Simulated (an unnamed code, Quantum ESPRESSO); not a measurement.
## AlN (001), wurtzite: biaxial strain and the free axis

A thin film takes the in-plane lattice of its substrate and is free along the normal. How do the free axis and the stress follow the misfit? The strained cell has c along the film normal; unstrained it is a = 3.1145 Å, b = 3.1145 Å, c = 4.9881 Å, α = 90.00°, β = 90.00°, γ = 120.00°, with 4 atoms.

Calculated with Quantum ESPRESSO 7.5, PBEsol, GBRV 1.5 ultrasoft potentials, cutoff 680 eV, Fermi–Dirac smearing 0.02 eV, k-mesh 10×10×6, no spin polarisation, no spin-orbit coupling.

Relaxed positions at 0 %:

```csv
atom,x,y,z
Al,0.3333,0.6667,0.0009
Al,0.6667,0.3333,0.5009
N,0.6667,0.3333,0.1191
N,0.3333,0.6667,0.6191
```

```csv
ε∥ (%),a (Å),c (Å),ε⊥ (%),"σ (GPa, tension positive)"
−3,3.0210,5.0720,1.683,−15.30
−1,3.0833,5.0172,0.584,−4.72
0,3.1145,4.9881,0.000,−0.01
1,3.1456,4.9572,−0.620,4.34
2,3.1768,4.9244,−1.277,8.31
3,3.2079,4.8888,−1.990,11.92
```

**Question.** A film of this kind shows the reflection with d = c/2 at 2θ = 35.560° (Cu Kα1, λ = 1.5406 Å). What are its in-plane strain and stress?

Least squares with y = y0 + y1 ε + y2 ε² (ε in %) gives ε⊥ = 0.001 + (−0.6102) ε + (−0.0170) ε² and σ = −0.01 + (4.535) ε + (−0.187) ε² GPa. The linear terms put the ratio of free to applied strain at −0.610 and the biaxial modulus at 454 GPa.

Bragg's law gives c = 2λ/(2 sin θ) = 5.0451 Å, so ε⊥ = 1.144 %. Solving the quadratic for the root near zero gives ε∥ = −1.98 % and σ = −9.73 GPa. The run was made at −2 % and its stress is −9.81 GPa.

With c as the unique axis, zero normal stress gives ε⊥/ε∥ = −2C13/C33 for relaxed atoms, so 2C13/C33 is about 0.61.

The negative ε² term means that the crystal stiffens in compression and softens in tension.

The same fit over all rows at other levels or in other programs gives the strain ratio = −0.605 with PBEsol (Quantum ESPRESSO, PseudoDojo), −0.615 with LDA (Quantum ESPRESSO, GBRV) and −0.614 with PBEsol (unnamed code).

Measured cost of this study's runs, whether or not they are used above (AlN, 4 atoms, k-mesh 10×10×6), on shared hosts:

| program | run | level | cutoff | hardware | runs | wall time |
| --- | --- | --- | --- | --- | --- | --- |
| unnamed code | cell relaxation | PBEsol | 600 eV | 8 threads of Arm Neoverse V1 | 1 | 3.8 s |
| unnamed code | cell relaxation and bands | PBEsol | 600 eV | 8 threads of Arm Neoverse V1 | 7 | 3.2 to 5.8 s each |

[Logs are printed without paths, hosts, clocks, repeated set-up lines and the standing remarks that a program may print on its own settings, such as how far it seeks lower states.]
